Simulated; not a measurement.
# In2S3 (alpha (ferroelectric) quintuple layer): band gap by G0W0 on PBE, part 2 of 2

How far does one-shot GW move the PBE gap of In2S3 (alpha (ferroelectric) quintuple layer)?

PBE, then G0W0 on it, plane waves, PAW. Known limits of the many-body steps: not at the basis limit; coarse mesh for a sheet; no spin-orbit coupling.

So far. Step 3 (Bands along the symmetry lines): The gap is indirect, with the least direct gap 0.08 eV higher.

## Step 4: One-shot GW

G0W0 replaces the xc potential by the self-energy, built once from these orbitals. Only a window of levels is corrected, while the sums run over the empty bands that the input names.

This step: G0W0 on PBE, plane waves, PAW.

Contents of input.yaml:

```yaml
crystal:
  lattice:
    - [3.9280832381, 0.0, 0.0]
    - [-1.9640416191, 3.4018198724, 0.0]
    - [0.0, 0.0, 36.0]
  atoms:
    - { symbol: S, position: [0.0, 0.0, 0.5887208904] }
    - { symbol: In, position: [0.3333333333, 0.6666666667, 0.5569093653] }
    - { symbol: S, position: [0.3333333333, 0.6666666667, 0.489955579] }
    - { symbol: In, position: [0.6666666667, 0.3333333333, 0.4447571059] }
    - { symbol: S, position: [0.0, 0.0, 0.4112791096] }
  periodic: [true, true, false]
kpoints:
  mp_grid: { grid: [6, 6, 1] }
hamiltonian:
  xc: pbe
scf:
  occupations: { method: fixed }
  convergence: { dr2_threshold: 1.0e-10 }
gw:
  n_empty_bands: 572
  ecut_chi: 65.0
  qp_bands: [v2, c2]
  qp_kpoints: band_edges
  screening: { model: contour_deformation }
```

Command:

```console
dft run input.yaml --threads 8 --pin off --max-ram 17510MiB --backend cpu --events-out ev --progress --plain --runs-dir out
```

Numbers of over 12 decimals in the logs are rounded to 6 here.

Output:

```text
[...]
Crystal: 5 atoms, lattice volume = 481.055 Å³
Basis set: ecut = 420 eV, 9529 PW (Γ)
Bands: 27, of which v1, the nominal top of the filled ones, is band 22 counted from 1 (21 counted from 0)
Symmetry: 6 space group operations
[...]
k-points: 7 of 36 (time reversal used)
[...]
SCF iter   1: F=—  HF=-13904.572813 eV  |F-HF|=—  |Δ(HF+E_count)|=         —  Δρ=7.00e-4  dr2=7.18e-3  ethr=1.77e-3  ⟨swp⟩=7.1  Hψ=939  notcnv=0  defer=21
[...]
SCF iter  11: F=-13904.574140 eV  HF=-13904.574140 eV  |F-HF|=8.73e-11  |Δ(HF+E_count)|=  2.86e-10  Δρ=6.63e-8  dr2=9.33e-11  ethr=1.00e-12  ⟨swp⟩=18.9  Hψ=1123  notcnv=0
SCF 1 converged in 11 iterations: F = -13904.574140 eV  dr2 = 9.33e-11
[...]
G₀W₀ screening: q 1/7
[... further progress lines ...]
SCF converged after 11 iterations
Free energy (F): -13904.574140 eV
[...]
Internal energy: -13904.574140 eV  (E = F + TS)
E sigma→0 (E₀):  -13904.574140 eV
Fermi energy:    -6.335287 eV
[...]
--- Band table (eV; the first three rows and the last of 7) ---
  k-point 0: bands = [... 18 lower, -6.7152, -6.7152, -6.4116, -6.4116, -5.1724, -3.7083, -2.0898 (-2.0898°), -1.1166, ... 1 higher]
  k-point 1: bands = [... 18 lower, -7.2446, -7.1597, -6.7779, -6.3353, -4.3411, -3.0722, -2.0055 (-2.0055°), -1.2303, ... 1 higher]
  k-point 2: bands = [... 18 lower, -7.8755, -7.7443, -6.8060, -6.4055, -4.0617, -3.4859, -2.6836, -0.9171, ... 1 higher]
  k-point 6: bands = [... 18 lower, -8.3576, -8.2989, -7.6718, -6.4845, -3.4069, -3.2731, -1.8683, -0.9536, ... 1 higher]
  ° read free of the cell's end (the report's vacuum.weakly_bound_levels)
--- G₀W₀: contour deformation, 6 samples at zero and on the imaginary axis and 2 off it, 36 q-points, 572 empty bands' worth ---
  eigenvalues of the whole cell's RPA ε∞ on this k-mesh (on a slab, of 1 + 4πα/V) = 1.2104, 2.5155, 2.5155; static W/v taken at q = 0 is 0.563097
  gw.qp_kpoints: band_edges: 7 of 7 stored k-points solved, in 1 pass; an edge of the gap read off the rows below is read off those points alone
    ik  band        ε_KS         Σx   Σc(E_QP)       V_xc       Z   E_QP_lin       E_QP  E_QP is
     0    21     -6.4116   -18.6036     2.1187   -15.9678  0.7271    -6.9370    -6.9287  root
     0    22     -6.4116   -18.6036     2.1187   -15.9678  0.7271    -6.9370    -6.9287  root
     0    23     -5.1724   -10.1084    -2.8175   -13.5600  0.7713    -4.5301    -4.5383  root
     0    24     -3.7083   -10.0135    -3.3036   -14.0154  0.7729    -2.9986    -3.0101  root
     1    21     -6.7779   -17.5937     2.3765   -14.6386  0.7132    -7.3706    -7.3565  root
     1    22     -6.3353   -18.4428     2.1317   -15.7883  0.7300    -6.8660    -6.8580  root
     1    23     -4.3411   -10.5877    -3.1320   -14.4803  0.7618    -3.5655    -3.5805  root
     1    24     -3.0722   -10.4096    -3.4991   -14.6863  0.7585    -2.2752    -2.2945  root
     2    21     -6.8060   -17.5079     2.4311   -14.4948  0.7053    -7.4041    -7.3879  root
     2    22     -6.4055   -18.3879     2.1787   -15.6652  0.7297    -6.9585    -6.9495  root
     2    23     -4.0617    -9.6867    -3.3645   -13.8174  0.7678    -3.2795    -3.2955  root
     2    24     -3.4859    -9.5292    -3.4428   -13.7026  0.7651    -2.7401    -2.7552  root
     3    21     -6.7879   -17.4590     2.4456   -14.4284  0.7036    -7.3894    -7.3729  root
     3    22     -6.4608   -18.3801     2.2056   -15.6195  0.7292    -7.0254    -7.0158  root
     3    23     -4.2470    -9.3547    -3.2831   -13.3518  0.7723    -3.5204    -3.5330  root
     3    24     -3.7981    -9.6274    -3.3351   -13.6976  0.7691    -3.0490    -3.0630  root
     4    21     -6.9315   -17.8809     2.1943   -15.1292  0.7213    -7.5018    -7.4888  root
     4    22     -6.6221   -17.6761     2.3617   -14.7269  0.7164    -7.2230    -7.2097  root
     4    23     -3.7057   -10.9151    -3.4560   -15.2404  0.7532    -2.8125    -2.8365  root
     4    24     -3.0154    -9.9069    -3.5498   -14.2192  0.7557    -2.2335    -2.2530  root
     5    21     -7.1866   -17.7066     2.2821   -14.8429  0.7149    -7.7815    -7.7683  root
     5    22     -6.5422   -17.7078     2.3840   -14.7379  0.7140    -7.1416    -7.1281  root
     5    23     -3.6198   -10.3083    -3.4568   -14.5968  0.7599    -2.7671    -2.7881  root
     5    24     -3.3843    -9.5928    -3.4196   -13.7563  0.7620    -2.6242    -2.6405  root
     6    21     -7.6718   -17.7181     2.2577   -14.8820  0.7162    -8.2670    -8.2501  root
     6    22     -6.4845   -17.7127     2.4178   -14.7092  0.7120    -7.0838    -7.0702  root
     6    23     -3.4069    -8.8273    -3.3706   -12.8606  0.7679    -2.7324    -2.7443  root
     6    24     -3.2731   -10.5175    -3.6821   -15.1146  0.7536    -2.3284    -2.3581  root
```

Elapsed: 2.8 min, on 8 threads of Intel Xeon 6975P-C (Granite Rapids), shared host; peak memory 13 GiB; 19 min of CPU time.

Numbers from this step:

| Property | Result |
| --- | --- |
| bands summed | 594 |
| plane waves in the screening matrix | 605 |
| q-points in the mesh | 36 |
| G0W0 gap on the mesh | 2.320 eV |
| k of the valence top | 0, 0.1667, 0 |
| k of the conduction bottom | 0, 0, 0 |
| starting gap on the mesh | 1.163 eV |
| Z at the valence top | 0.7300 |
| Z at the conduction bottom | 0.7713 |
| least direct G0W0 gap on the computed points | 2.390 eV |

The gap on the mesh goes from 1.16 eV to 2.32 eV, a correction of +1.16 eV. Between the two edge states, bare exchange in place of the xc potential would open the gap by 6.11 eV, and correlation takes back 4.95 eV.

Limits: finite bands, cutoff and mesh; coarse mesh for a sheet; no spin-orbit coupling. v1 is the top filled band, c1 the lowest empty one. Levels before and after the correction, in eV, zero at the valence-band top of each column:

|  | conduction bottom | valence top |
| --- | --- | --- |
| Kohn-Sham | 1.16 | 0.00 |
| G0W0 | 2.32 | 0.00 |

|  | level | occupation | energy (eV) |
| --- | --- | --- | --- |
| Kohn-Sham | Γ v2-v1 | 2 | -0.076 |
| Kohn-Sham | Γ c1 | 0 | 1.163 |
| Kohn-Sham | Γ c2 | 0 | 2.627 |
| Kohn-Sham | (0 0.167 0) v2 | 2 | -0.443 |
| Kohn-Sham | (0 0.167 0) v1 | 2 | 0.000 |
| Kohn-Sham | (0 0.167 0) c1 | 0 | 1.994 |
| Kohn-Sham | (0 0.167 0) c2 | 0 | 3.263 |
| G0W0 | Γ v2-v1 | 2 | -0.071 |
| G0W0 | Γ c1 | 0 | 2.320 |
| G0W0 | Γ c2 | 0 | 3.848 |
| G0W0 | (0 0.167 0) v2 | 2 | -0.498 |
| G0W0 | (0 0.167 0) v1 | 2 | 0.000 |
| G0W0 | (0 0.167 0) c1 | 0 | 3.278 |
| G0W0 | (0 0.167 0) c2 | 0 | 4.563 |

How the two edges are built up, in eV (the quasiparticle level is the starting level plus Σx plus Σc less Vxc):

| run | edge | start | Σx | Σc | Vxc | Z | QP |
| --- | --- | --- | --- | --- | --- | --- | --- |
| G0W0 | valence top | -6.34 | -18.44 | 2.13 | -15.79 | 0.73 | -6.86 |
| G0W0 | conduction bottom | -5.17 | -10.11 | -2.82 | -13.56 | 0.77 | -4.54 |

## Step 5: Spin-orbit coupling

Spin-orbit coupling can split or shift the edges; a non-collinear run measures by how much.

This step: DFT, PBE with spin-orbit coupling, plane waves, PAW.

input.yaml, the sections that differ from step 4:

```yaml
kpoints:
  mp_grid: { grid: [6, 6, 1] }
  band_path:
    path:
      - [0, 0, 0]
      - [0.5, 0, 0]
      - [0.3333333333333, 0.3333333333333, 0]
      - [0, 0, 0]
    npoints: 10
scf:
  occupations: { method: fermi_dirac, width: 0.02 }
  n_extra_bands: 10
magnetization:
  noncollinear: true
  spin_orbit: true
output:
  eigenvalues: true
  forces: true
  stress: true
  write_density: true
  write_potential: true
  elf: true
  volumetric_format: npy
# crystal, hamiltonian: as in step 4
# gw: removed
```

Output:

```text
[...]
non-collinear run that drives no moment, with spin-orbit: no starting moment large enough to seed its density (crystal.atoms[].spin), no starting occupations that ask for one, no magnetisation constraint and no magnetic field, so the semilocal B_xc is pinned to zero
Crystal: 5 atoms, lattice volume = 481.055 Å³
Basis set: ecut = 420 eV, 9529 PW (Γ), exchange–correlation on 54×54×486 points (8 copies of the dense FFT grid, shifted against one another)
Bands: 54, of which v1, the nominal top of the filled ones, is band 44 counted from 1 (43 counted from 0)
Symmetry: 6 space group operations + 6 with time reversal
[...]
k-points: 7 of 36 (time reversal used)
Projection manifold: j_resolved (fully-relativistic pseudo-atomic orbitals)
[...]
SCF iter   1: F=—  HF=-13909.734331 eV  |F-HF|=—  |Δ(HF+E_count)|=         —  Δρ=2.14e-2  dr2=4.85e0  dr2_m=0.00e0 (ungated)  ethr=3.10e-3  |M|=0.00e0 ∫|m|=0.00e0 μB  |m|>n=0.0e0 m-floor=0.0e0 τ_xc=0.0e0  β_m=0.30  ⟨swp⟩=13.9  Hψ=2552  notcnv=0
[...]
spin=Noncollinear: Resta preconditioning applied to the charge; magnetization (m_x, m_y, m_z) channels mix plain (no charge-response kernel on spin).
SCF iter   2: F=—  HF=-13908.635663 eV  |F-HF|=—  |Δ(HF+E_count)|=    1.10e0  Δρ=1.21e-2  dr2=1.02e0  dr2_m=0.00e0 (ungated)  ethr=3.10e-3  |M|=0.00e0 ∫|m|=0.00e0 μB  |m|>n=0.0e0 m-floor=0.0e0 τ_xc=0.0e0  β_m=0.37  ⟨swp⟩=4.7  Hψ=883  notcnv=0  defer=30
[...]
SCF iter  10: F=-13908.427140 eV  HF=-13908.427140 eV  |F-HF|=1.08e-9  |Δ(HF+E_count)|=   2.87e-7  Δρ=2.33e-6  dr2=5.13e-8  dr2_m=0.00e0 (ungated)  ethr=2.27e-10  |M|=0.00e0 ∫|m|=0.00e0 μB  |m|>n=0.0e0 m-floor=0.0e0 τ_xc=0.0e0  ⟨swp⟩=29.6  Hψ=4926  notcnv=0
SCF 1 converged in 10 iterations: F = -13908.427140 eV  dr2 = 5.13e-8
[...]
SCF converged after 10 iterations
Magnetization: |M| = 0.0000 μB,  M = (+0.0000, +0.0000, +0.0000) μB
Absolute magnetization: 0.0000 μB (∫|m|)
  site 0: m = (+0.0000, +0.0000, +0.0000) μB, |m| = 0.0000 μB  (R = 1.05 Å)
  site 1: m = (+0.0000, +0.0000, +0.0000) μB, |m| = 0.0000 μB  (R = 0.99 Å)
  site 2: m = (+0.0000, +0.0000, +0.0000) μB, |m| = 0.0000 μB  (R = 0.99 Å)
  site 3: m = (+0.0000, +0.0000, +0.0000) μB, |m| = 0.0000 μB  (R = 1.06 Å)
  site 4: m = (+0.0000, +0.0000, +0.0000) μB, |m| = 0.0000 μB  (R = 1.06 Å)
Free energy (F): -13908.427140 eV
[...]
Internal energy: -13908.427140 eV  (E = F + TS)
E sigma→0 (E₀):  -13908.427140 eV
Fermi energy:    -5.733312 eV
[...]
--- Forces (eV/Å), atoms counted from 1 ---
  atom   1  S     -0.00000000    -0.00000000    -0.00594631
  atom   2  In     0.00000000     0.00000000     0.00116187
  atom   3  S     -0.00000000    -0.00000000    -0.00036446
  atom   4  In    -0.00000000    -0.00000000    -0.00231812
  atom   5  S      0.00000000     0.00000000     0.00747039
  max |Σ_I F_I| component: 3.38e-6 eV/Å
--- 2D stress c σ (N/m, compression-positive) ---
       -0.010681       0.000000       0.000000
        0.000000      -0.010681       0.000000
        0.000000       0.000000       0.000000
  P = ½ c Tr σ = -0.0107 N/m
--- Band table (eV; the first three rows and the last of 7) ---
  k-point 0: bands = [... 40 lower, -6.4370, -6.4370, -6.3835, -6.3835, -5.1704, -5.1704, -3.7085, -3.7085, ... 6 higher]
  k-point 1: bands = [... 40 lower, -6.7885, -6.7621, -6.3337, -6.3321, -4.3400, -4.3372, -3.0901, -3.0558, ... 6 higher]
  k-point 2: bands = [... 40 lower, -6.8115, -6.7999, -6.4037, -6.4027, -4.0662, -4.0546, -3.4903, -3.4776, ... 6 higher]
  k-point 6: bands = [... 40 lower, -7.6718, -7.6691, -6.4885, -6.4791, -3.4286, -3.3867, -3.2783, -3.2587, ... 6 higher]
  ° read free of the cell's end (the report's vacuum.weakly_bound_levels)
```

Run time: 22 s. Hardware: 8 threads; peak memory 3.1 GiB; 2.5 min of CPU time.

This step gave:

* filled bands: 44
* gap: 1.162 eV
* valence top at: k = (0.000, 0.167, 0.000)
* conduction bottom at: Γ
* least direct gap: 1.213 eV
* cell height: 36 Å
* thickness between outer atoms: 6.388 Å
* ionisation potential (top face): 5.625 eV
* electron affinity (top face): 4.463 eV

The gap is that of PBE.

With spin-orbit coupling the PBE gap goes from 1.163 eV to 1.162 eV, a change of −0.001 eV, read at the same corners and edge points and on the mesh. Added to the G0W0 gap, 2.320 eV, it gives 2.318 eV.

## Step 6: Summary of results

| Quantity | Value |
| --- | --- |
| PBE gap | 1.16 eV, indirect |
| G0W0 gap on the mesh | 2.32 eV, from k = (0.000, 0.167, 0.000) to k = Γ |
| with the spin-orbit change | 2.32 eV |
| GW settings | 6×6×1 mesh, 572 empty bands, screening to 65 eV |
| known limits | not at the basis limit; coarse mesh for a sheet |

**Reading.** G0W0 changes the gap by +1.16 eV, from 1.16 eV to 2.32 eV on the mesh: the valence edge shifts by −0.52 eV and the conduction edge by +0.63 eV on the run's own scale; in a sheet such absolute shifts are far from their band limit. Z is 0.73 and 0.77 at the edges, as usual for well-defined quasiparticles. The GW step took 2.8 min, about 61 times the 2.8 s of the PBE step. The run is at finite bands, cutoff and mesh; with a second rung (594 bands and 65 eV gave 2.32 eV, 1073 bands and 97.5 eV 2.35 eV), a line in one over the bands estimates the limit at 2.40 eV on this mesh. The mesh in the plane is coarse for a sheet; gap and any exciton binding can still move on denser ones.

[Paths, hosts, dates, memory and timing lines, banners, echoed tables and standing remarks are left out of the program output.]

[Logs are printed without paths, hosts, clocks, repeated set-up lines and the standing remarks that a program may print on its own settings, such as how far it seeks lower states.]

[Runs of the session that timed out or met a known fault of the program may be left out.]

[Cells called generated may have been cut or substituted from an entry of the Crystallography Open Database or the Materials Project.]

[Hosts, paths, dates, database ids (printed as entryN), source tags and the programs' standing remarks are cut or masked in the printed files.]
